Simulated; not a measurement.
# Fe (Im-3m) as a conductor: channels at the Fermi level, part 4 of 5

Wanted: the ballistic conductance of Fe (Im-3m) along low-index directions, as a figure of merit for narrow wires.

unnamed code; plane-wave DFT, PBE, PAW files, collinear spin; ballistic transport by layer matching (Landauer), zero bias.

So far, lead conductance per cell (G₀): step 3 (current along the normal of (100)) 1.44.

**5. Current along the normal of (111)**

The cell is set up so that its first two vectors span the (111) plane. A perfect crystal passes every channel, so the count of right-moving states at the Fermi level is the result.

System of this step: Fe. It takes space group Im-3m (No. 229, cubic). Conventional cell: a = 2.866 Å, b = 2.866 Å, c = 2.866 Å, α = 90.00°, β = 90.00°, γ = 90.00°. Fe has 8 Fe at 2.48 Å nearest. built on the (1 1 1) plane.

Input file input.yaml:

```yaml
crystal:
  lattice:
    - [4.0538431765, 0.0, 0.0]
    - [-2.0269215883, 3.5107311738, 0.0]
    - [0.0, 0.0, 4.9649236399]
  atoms:
    - { symbol: Fe, position: [0.0, 0.0, 0.0], spin: 3.0 }
    - { symbol: Fe, position: [0.3333333333, 0.6666666667, 0.1666666667], spin: 3.0 }
    - { symbol: Fe, position: [0.6666666667, 0.3333333333, 0.3333333333], spin: 3.0 }
    - { symbol: Fe, position: [0.0, 0.0, 0.5], spin: 3.0 }
    - { symbol: Fe, position: [0.3333333333, 0.6666666667, 0.6666666667], spin: 3.0 }
    - { symbol: Fe, position: [0.6666666667, 0.3333333333, 0.8333333333], spin: 3.0 }
magnetization:
  spin_polarized: true
hamiltonian:
  xc: pbe
scf:
  occupations: { method: fermi_dirac, width: 0.1 }
kpoints:
  mp_grid: { grid: [11, 11, 8] }
output:
  transmission:
    leads: [[0, 0]]
    kmesh: [24, 24]
    e_range: [-0.27, 0.27]
    de: 0.036
```

Command:

```bash
> dft run input.yaml --threads 4 --pin off --max-ram 15360MiB --backend cpu --events-out ev --progress --plain --runs-dir out
```

Numbers of over 12 decimals in the logs are rounded to 6 here.

The log of the run:

```text
[...]
Crystal: 6 atoms, lattice volume = 70.661 Å³
Basis set: ecut = 420 eV, 1385 PW (Γ)
Bands: 69, of which v1, the nominal top of the filled ones, is band 48 counted from 1 (47 counted from 0)
Symmetry: 72 space group operations
[...]
k-points: 110 of 968
[...]
Starting moments: Σ|m| = 18 μB on 6 of 6 sites
[...]
SCF iter   1: F=—  HF=-26883.295126 eV  |F-HF|=—  |Δ(HF+E_count)|=         —  Δρ=1.19e-1 (↑1.19e-1 ↓4.51e-2)  dr2=7.50e0  dr2_m=2.70e0  M=12.957 μB ∫|m|=13.198 μB  β_m=0.30  ethr=3.10e-3  ⟨swp⟩=5.0  Hψ=47278  notcnv=0  defer=248
[...]
spin=Collinear: Kerker preconditioning applied to the charge; magnetization (m = ρ↑ − ρ↓) channel mixes plain (no charge-response kernel on spin).
SCF iter   2: F=—  HF=-26880.446825 eV  |F-HF|=—  |Δ(HF+E_count)|=    2.85e0  Δρ=4.48e-2 (↑4.48e-2 ↓2.76e-2)  dr2=9.02e-1  dr2_m=6.28e-1  M=13.450 μB ∫|m|=13.831 μB  β_m=0.39  ethr=3.10e-3  ⟨swp⟩=2.5  Hψ=25058  notcnv=0  defer=1309
[...]
SCF iter  10: F=-26882.950205 eV  HF=-26882.950205 eV  |F-HF|=4.37e-11  |Δ(HF+E_count)|=   1.52e-8  Δρ=4.13e-7 (↑2.72e-7 ↓4.13e-7)  dr2=4.82e-11  dr2_m=3.71e-11  M=13.364 μB ∫|m|=14.122 μB  ethr=1.82e-11  ⟨swp⟩=5.9  Hψ=58707  notcnv=0
SCF 1 converged in 10 iterations: F = -26882.950205 eV  dr2 = 4.82e-11
[...]
transmission: 91 of 854 steps passed
transmission: 175 of 854 steps passed
[...]
transmission: 854 of 854 steps passed
SCF converged after 10 iterations
Magnetization: 13.3640 μB (54.6820 up, 41.3180 down)
Absolute magnetization: 14.1229 μB (∫|ρ↑−ρ↓|, with the PAW one-centre terms)
[...]
Per-site moments (μB) at R_I (Å): [(2.280451, 1.024016), (2.280451, 1.024016), (2.280451, 1.024016), (2.280451, 1.024016), (2.280451, 1.024016), (2.280451, 1.024016)]
Free energy (F): -26882.950205 eV
[...]
Internal energy: -26882.753088 eV  (E = F + TS)
E sigma→0 (E₀):  -26882.851647 eV
Entropy (-TS):   -0.197118 eV (-32.853 meV/atom)
Fermi energy:    17.731292 eV
[...]
--- Band table (eV; the first three rows and the last of 220) ---
  k-point 0 ↑: bands = [... 44 lower, 16.7689, 16.7689, 16.7689, 16.7689, 16.9358, 16.9358, 16.9358, 16.9358, ... 17 higher]
  k-point 1 ↑: bands = [... 44 lower, 16.7174, 16.7174, 16.8105, 16.8105, 16.8808, 16.8808, 17.0305, 17.0305, ... 17 higher]
  k-point 2 ↑: bands = [... 44 lower, 16.6629, 16.6629, 16.8388, 16.8388, 16.8591, 16.8591, 17.1588, 17.1588, ... 17 higher]
  k-point 109 ↓: bands = [... 44 lower, 18.7565, 18.7565, 18.7963, 18.7963, 19.4818, 19.4818, 19.6336, 19.6336, ... 17 higher]
--- Transmission ---
  basis      : 121 plane waves across, 7 finite elements along
  points     : 61, standing for a mesh of 24 x 24
[...]
crystal 0  : Fe6, at the sites [0, 0], period 4.9649 Å: whole cells are its period
[...]
filled         : 15.6 meV over the level at which it is neutral
    channels       : 3.381944e0 up, 1.368056e0 down
[...]
slowest decay  : 0.0374 /Å at (0.2500, 0.2500)
```

Elapsed: 2 min, on 4 threads of AMD EPYC 9R45, shared host; peak memory 1 GiB; 6.6 min of CPU time.

Numbers from this step:

| Quantity | Value |
| --- | --- |
| free energy | -26882.9502 eV |
| energy at zero smearing | -26882.8516 eV |
| magnetization | 13.36 μB |
| absolute magnetization | 14.12 μB |
| site moments | 2.280, 2.280, 2.280, 2.280, 2.280, 2.280 μB |
| cell area | 14.23 Å² |
| ballistic conductance of the lead | 1.31e15 S/m² |
| estimated errors of the lead's conductance | 0, 1.6, 1.3 % (band edges, k-mesh, distance from neutral) |
| lead conductance per cell | 2.399 G₀ |

Per spin. Open channels, zone mean against energy, zero at the Fermi level:

```tsv
energy (eV)	lead up	lead down
-0.270	3.66	1.91
-0.234	3.65	1.74
-0.198	3.64	1.71
-0.162	3.69	1.61
-0.126	3.60	1.56
-0.090	3.66	1.49
-0.054	3.58	1.44
-0.018	3.53	1.40
0.018	3.38	1.37
0.054	3.23	1.38
0.090	2.92	1.37
0.126	2.61	1.35
0.162	2.43	1.30
0.198	2.25	1.38
0.234	2.05	1.38
0.270	1.93	1.35
```

Open channels over k1 and k2. At -0.0180 eV from the Fermi level (the log's summary may quote the solved energy on the other side of it), spin up.

Ten even steps from '0' (2.00) to '9' (6.00):
```
555252002525555577997755
550022202220055577999775
720002222220002777999977
752002225222002577999997
522222222222222225999999
502222220502222220599999
500222220220222220057777
722252002202200252227777
752222522500522522225755
522222020025200202222255
550022202055550202220055
550002222525552522220005
555002220205555020222005
555222220200252002022222
755752222522500522522225
777772225200220220025222
577775002222202202222200
599999502222220502222220
599999952222222222222222
779999977520022252220025
777999977720002222220002
557799977555002220222005
555779977555552520025255
555775557755555775557755
```
Columns: k1 (b1) from -0.5 to 0.458; rows upwards: k2 (b2) from -0.5 to 0.458.

Open channels over k1 and k2. At -0.0180 eV from the Fermi level (the log's summary may quote the solved energy on the other side of it), spin down.

Ten even steps from '_' (0.00) to '@' (4.00):
```
@@@@####::::::::::::####@@@@++++____________++++
####@@##::::::::::::::##@@####++______________++
########::::::::::::::::########________________
::::::::::::::::::::::::::::::::::______________
::::::::::::::::::::::::::::::::::::____________
::::::::::::::::::::::::::::::::::::::__________
::::::::::::::++++++++++++::::::::::::::________
::::::::::::::++++++++++++++::::::::::::::______
##::::::::::::++++++++++++++++::::::::::::##++++
####::::::::::++++++++++++++++++::::::::::####++
@@####::::::::++++++++++++++++++++::::::::####@@
@@@@@@##::::::++++++++++++++++++++++::::::##@@@@
@@@@####::::::::++++++++++++++++++++::::::::####
##++####::::::::::++++++++++++++++++::::::::::##
##++++##::::::::::::++++++++++++++++::::::::::::
::______::::::::::::::++++++++++++++::::::::::::
::________::::::::::::::++++++++++++::::::::::::
::__________::::::::::::::::::::::::::::::::::::
::____________::::::::::::::::::::::::::::::::::
::______________::::::::::::::::::::::::::::::::
##________________########::::::::::::::::######
##++______________++####@@##::::::::::::::##@@##
@@++++____________++++@@@@####::::::::::::####@@
@@@@####::::::::::####@@@@@@####::::::::::####@@
```
Columns: k1 (b1) from -0.5 to 0.458; rows upwards: k2 (b2) from -0.5 to 0.458.

Spin up, k parallel (0, 0); listed up to 1.5 Å⁻¹. The Im kz of the slowest decaying states by energy, zero at the Fermi level:

```tsv
energy (eV)	decay 1 (Å⁻¹)	decay 2 (Å⁻¹)	decay 3 (Å⁻¹)	decay 4 (Å⁻¹)
-0.270	0.662	0.710	0.892	1.08
-0.234	0.666	0.719	0.892	1.09
-0.198	0.669	0.728	0.893	1.11
-0.162	0.672	0.736	0.893	1.12
-0.126	0.675	0.744	0.893	1.14
-0.090	0.679	0.752	0.893	1.15
-0.054	0.682	0.759	0.893	1.16
-0.018	0.685	0.766	0.893	1.18
0.018	0.688	0.773	0.893	1.19
0.054	0.691	0.780	0.893	1.20
0.090	0.0447	0.103	0.694	0.787
0.126	0.0870	0.212	0.697	0.794
0.162	0.114	0.280	0.700	0.800
0.198	0.136	0.333	0.703	0.806
0.234	0.155	0.378	0.706	0.812
0.270	0.171	0.417	0.709	0.818
```

Spin down, k parallel (0, 0); listed up to 1.5 Å⁻¹. Table of Im kz of the slowest decaying states by energy, zero at the Fermi level:

```tsv
energy (eV)	decay 1 (Å⁻¹)	decay 2 (Å⁻¹)	decay 3 (Å⁻¹)	decay 4 (Å⁻¹)
-0.270	0.126	0.478	0.619	1.00
-0.234	0.231	0.483	0.621	0.980
-0.198	0.306	0.487	0.623	0.954
-0.162	0.370	0.491	0.624	0.926
-0.126	0.431	0.495	0.625	0.893
-0.090	0.494	0.499	0.626	0.853
-0.054	0.503	0.569	0.626	0.798
-0.018	0.507	0.627	0.691	1.35
0.018	0.510	0.626	0.698	1.35
0.054	0.514	0.626	0.704	1.34
0.090	0.518	0.626	0.709	1.34
0.126	0.521	0.625	0.713	1.34
0.162	0.525	0.624	0.716	1.33
0.198	0.528	0.622	0.718	1.33
0.234	0.532	0.621	0.720	1.33
0.270	0.535	0.619	0.722	1.33
```

The ballistic conductance of the lead is 1.3e15 S/m², 4.5 % over the 1.2e15 S/m² of the last finished run.

**6. Sums over the Fermi surface**

This step: plane-wave DFT, PBE, PAW files, collinear spin; ballistic transport by layer matching (Landauer), zero bias; Drude sums at 300 K from the states by energy.

This step gave:

```
neutral level                                   : -0.01574 eV from the run's Fermi level
DOS at the Fermi level                          : 1.041 states/eV a cell
DOS at the Fermi level per atom                 : 1.041 states/eV an atom
plasma energies                                 : 6.467, 6.467, 6.467 eV
r.m.s. Fermi speed                              : 425434 m/s
resistivity × relaxation time, principal values : 1.17e-21, 1.17e-21, 1.17e-21 Ω m s
resistivity × relaxation time                   : 1.17e-21 Ω m s
DOS at Fermi up                                 : 0.7872 states/eV a cell
DOS at Fermi dn                                 : 0.2541 states/eV a cell
```

Conductivity over relaxation time, 300 K, Cartesian axes of the cell (S/(m s)):

```
854718000000000065536                  -259                   259
                 -259 854718000000000065536                   259
                  259                   259 854718000000000065536
```

The density of states, thermal kernel of 300 K by energy, zero at the neutral level; read off at these points:

energy (eV), density of states, thermal kernel of 300 K (states/eV a cell) and a bar from the least value:
```
    -1.50       2.10 #############
    -1.40       2.42 ################
    -1.30       2.81 ###################
    -1.20       3.07 #####################
    -1.10       3.30 #######################
    -1.00       3.90 ############################
    -0.90       4.11 ##############################
    -0.80       3.07 #####################
    -0.65       2.24 ###############
    -0.55       1.90 ############
    -0.45       1.71 ##########
    -0.35       1.58 #########
    -0.25       1.24 ######
    -0.15       1.07 #####
    -0.05       1.04 #####
     0.00       1.04 #####
     0.05       1.03 #####
     0.15       0.82 ###
     0.25       0.60 #
     0.35       0.46 
     0.45       0.46 
     0.55       0.49 
     0.65       0.57 #
     0.80       0.80 ###
     0.90       0.87 ###
     1.00       0.94 ####
     1.10       1.02 #####
     1.20       1.12 #####
     1.30       1.27 #######
     1.40       1.52 #########
     1.50       1.63 ##########
```

Squared plasma energy, xx = yy = zz against chemical potential, zero at the neutral level:

```tsv
chemical potential (eV)	squared plasma energy, xx = yy = zz (eV²)
-1.50	35.0
-1.40	38.7
-1.30	42.4
-1.20	43.9
-1.10	43.0
-1.00	41.2
-0.90	42.7
-0.80	48.7
-0.65	52.7
-0.55	52.7
-0.45	51.5
-0.35	49.3
-0.25	46.6
-0.15	44.7
-0.05	42.9
0.00	41.8
0.05	40.6
0.15	38.2
0.25	36.8
0.35	37.1
0.45	39.2
0.55	42.1
0.65	45.4
0.80	51.5
0.90	56.0
1.00	59.9
1.10	63.2
1.20	65.7
1.30	67.4
1.40	67.8
1.50	66.7
```

The last column is rho x lambda for a spherical Fermi surface alone. Sharvin, by row:

```tsv
run	G per area (S/m²)	0.75 / (G per area) (Ω m²)
hkl100	1.36e15	5.52e-16
hkl110	1.25e15	6.00e-16
hkl111	1.31e15	5.74e-16
```

**7. Transmission mesh of span 20 Å**

This rung of the mesh ladder takes 10×10 points.

This step: plane-wave DFT, PBE, PAW files, collinear spin; ballistic transport by layer matching (Landauer), zero bias.

System of this step: Fe. The structure is cubic, space group Im-3m (No. 229). Conventional cell: a = 2.866 Å, b = 2.866 Å, c = 2.866 Å, α = 90.00°, β = 90.00°, γ = 90.00°. Fe has 8 Fe at 2.48 Å nearest. built on the (1 1 0) plane.

input.yaml, the sections that differ from step 5:

```yaml
crystal:
  lattice:
    - [2.4824618199, 0.0, 0.0]
    - [-0.8274872733, 2.3404874492, 0.0]
    - [0.0, 0.0, 4.0538431765]
  atoms:
    - { symbol: Fe, position: [0.0, 0.0, 0.0], spin: 3.0 }
    - { symbol: Fe, position: [0.5, 0.5, 0.5], spin: 3.0 }
kpoints:
  mp_grid: { grid: [17, 17, 10] }
output:
  transmission:
    leads: [[0, 0]]
    kmesh: [10, 10]
    e_range: [-0.27, 0.27]
    de: 0.036
# magnetization, hamiltonian, scf: as in step 5
```

The log of the run:

```text
[...]
Crystal: 2 atoms, lattice volume = 23.554 Å³
Basis set: ecut = 420 eV, 459 PW (Γ)
Bands: 23, of which v1, the nominal top of the filled ones, is band 16 counted from 1 (15 counted from 0)
Symmetry: 16 space group operations
[...]
k-points: 486 of 2890
[...]
Starting moments: Σ|m| = 6 μB on 2 of 2 sites
[...]
SCF iter   1: F=—  HF=-8961.094407 eV  |F-HF|=—  |Δ(HF+E_count)|=         —  Δρ=1.19e-1 (↑1.19e-1 ↓4.51e-2)  dr2=2.49e0  dr2_m=9.06e-1  M=4.313 μB ∫|m|=4.394 μB  β_m=0.30  ethr=3.10e-3  ⟨swp⟩=4.2  Hψ=80322  notcnv=0
[...]
SCF iter  10: F=-8960.984247 eV  HF=-8960.984247 eV  |F-HF|=8.73e-11  |Δ(HF+E_count)|=   1.44e-8  Δρ=1.06e-6 (↑1.06e-6 ↓4.29e-7)  dr2=5.04e-11  dr2_m=1.08e-10  M=4.450 μB ∫|m|=4.702 μB  ethr=6.74e-12  ⟨swp⟩=2.0  Hψ=67394  notcnv=0
SCF 1 converged in 10 iterations: F = -8960.984247 eV  dr2 = 5.04e-11
[...]
transmission: 42 of 372 steps passed
transmission: 78 of 372 steps passed
[...]
transmission: 372 of 372 steps passed
SCF converged after 10 iterations
Magnetization: 4.4497 μB (18.2248 up, 13.7752 down)
Absolute magnetization: 4.7024 μB (∫|ρ↑−ρ↓|, with the PAW one-centre terms)
[...]
Per-site moments (μB) at R_I (Å): [(2.277918, 1.024016), (2.277918, 1.024016)]
Free energy (F): -8960.984247 eV
[...]
Internal energy: -8960.919347 eV  (E = F + TS)
E sigma→0 (E₀):  -8960.951797 eV
Entropy (-TS):   -0.064900 eV (-32.450 meV/atom)
Fermi energy:    17.729029 eV
[...]
--- Band table (eV; the first three rows and the last of 972) ---
  k-point 0 ↑: bands = [... 12 lower, 15.4943, 15.4944, 16.6448, 16.6449, 16.7088, 16.8232, 18.0695, 18.1839, ... 3 higher]
  k-point 1 ↑: bands = [... 12 lower, 15.4926, 15.5474, 16.6173, 16.6469, 16.6806, 16.8164, 17.7950, 17.9931, ... 3 higher]
  k-point 2 ↑: bands = [... 12 lower, 15.4802, 15.7042, 16.5398, 16.5501, 16.6537, 16.7975, 17.0236, 17.7768, ... 3 higher]
  k-point 485 ↓: bands = [... 12 lower, 17.7462, 17.7462, 18.4854, 18.4854, 20.1586, 20.1586, 23.4156, 23.4156, ... 3 higher]
--- Transmission ---
  basis      : 51 plane waves across, 6 finite elements along
  points     : 31, standing for a mesh of 10 x 10
[...]
crystal 0  : Fe2, at the sites [0, 0], period 4.0538 Å: whole cells are its period
[...]
filled         : 21.1 meV over the level at which it is neutral
    channels       : 1.180000e0 up, 4.400000e-1 down
[...]
slowest decay  : 0.0389 /Å at (0.4000, 0.0000)
```

Wall time 9.8 s (4 threads); peak memory 0.72 GiB; 29 s of CPU time.

The run finished with changed settings (output.transmission.kmesh = [10, 10]); it serves as a test.

**8. Transmission mesh of span 40 Å**

This rung of the mesh ladder takes 18×18 points.

input.yaml, as its differences from that of step 7:

```diff
@@ -19,3 +19,3 @@
     leads: [[0, 0]]
-    kmesh: [10, 10]
+    kmesh: [18, 18]
     e_range: [-0.27, 0.27]
```

The log of the run:

```text
[...]
Crystal: 2 atoms, lattice volume = 23.554 Å³
Basis set: ecut = 420 eV, 459 PW (Γ)
Bands: 23, of which v1, the nominal top of the filled ones, is band 16 counted from 1 (15 counted from 0)
Symmetry: 16 space group operations
[...]
k-points: 486 of 2890
[...]
Starting moments: Σ|m| = 6 μB on 2 of 2 sites
[...]
SCF iter   1: F=—  HF=-8961.094407 eV  |F-HF|=—  |Δ(HF+E_count)|=         —  Δρ=1.19e-1 (↑1.19e-1 ↓4.51e-2)  dr2=2.49e0  dr2_m=9.06e-1  M=4.313 μB ∫|m|=4.394 μB  β_m=0.30  ethr=3.10e-3  ⟨swp⟩=4.2  Hψ=80322  notcnv=0
[...]
SCF iter  10: F=-8960.984247 eV  HF=-8960.984247 eV  |F-HF|=8.73e-11  |Δ(HF+E_count)|=   1.44e-8  Δρ=1.06e-6 (↑1.06e-6 ↓4.29e-7)  dr2=5.04e-11  dr2_m=1.08e-10  M=4.450 μB ∫|m|=4.702 μB  ethr=6.74e-12  ⟨swp⟩=2.0  Hψ=67394  notcnv=0
SCF 1 converged in 10 iterations: F = -8960.984247 eV  dr2 = 5.04e-11
[...]
transmission: 114 of 1092 steps passed
transmission: 222 of 1092 steps passed
[...]
transmission: 1092 of 1092 steps passed
SCF converged after 10 iterations
Magnetization: 4.4497 μB (18.2248 up, 13.7752 down)
Absolute magnetization: 4.7024 μB (∫|ρ↑−ρ↓|, with the PAW one-centre terms)
[...]
Per-site moments (μB) at R_I (Å): [(2.277918, 1.024016), (2.277918, 1.024016)]
Free energy (F): -8960.984247 eV
[...]
Internal energy: -8960.919347 eV  (E = F + TS)
E sigma→0 (E₀):  -8960.951797 eV
Entropy (-TS):   -0.064900 eV (-32.450 meV/atom)
Fermi energy:    17.729029 eV
[...]
--- Band table (eV; the first three rows and the last of 972) ---
  k-point 0 ↑: bands = [... 12 lower, 15.4943, 15.4944, 16.6448, 16.6449, 16.7088, 16.8232, 18.0695, 18.1839, ... 3 higher]
  k-point 1 ↑: bands = [... 12 lower, 15.4926, 15.5474, 16.6173, 16.6469, 16.6806, 16.8164, 17.7950, 17.9931, ... 3 higher]
  k-point 2 ↑: bands = [... 12 lower, 15.4802, 15.7042, 16.5398, 16.5501, 16.6537, 16.7975, 17.0236, 17.7768, ... 3 higher]
  k-point 485 ↓: bands = [... 12 lower, 17.7462, 17.7462, 18.4854, 18.4854, 20.1586, 20.1586, 23.4156, 23.4156, ... 3 higher]
--- Transmission ---
  basis      : 51 plane waves across, 6 finite elements along
  points     : 91, standing for a mesh of 18 x 18
[...]
crystal 0  : Fe2, at the sites [0, 0], period 4.0538 Å: whole cells are its period
[...]
filled         : 17.4 meV over the level at which it is neutral
    channels       : 1.240741e0 up, 5.370370e-1 down
[...]
slowest decay  : 0.0065 /Å at (0.4444, 0.0000)
```

Run time: 21 s. Hardware: 4 threads; peak memory 0.72 GiB.

The run finished with changed settings (output.transmission.kmesh = [18, 18]); it serves as a test.

[end of part 4 of 5]

[Logs are printed without paths, hosts, clocks, repeated set-up lines and the standing remarks that a program may print on its own settings, such as how far it seeks lower states.]

[Hosts, paths, dates, database ids (printed as entryN), source tags and the programs' standing remarks are cut or masked in the printed files.]
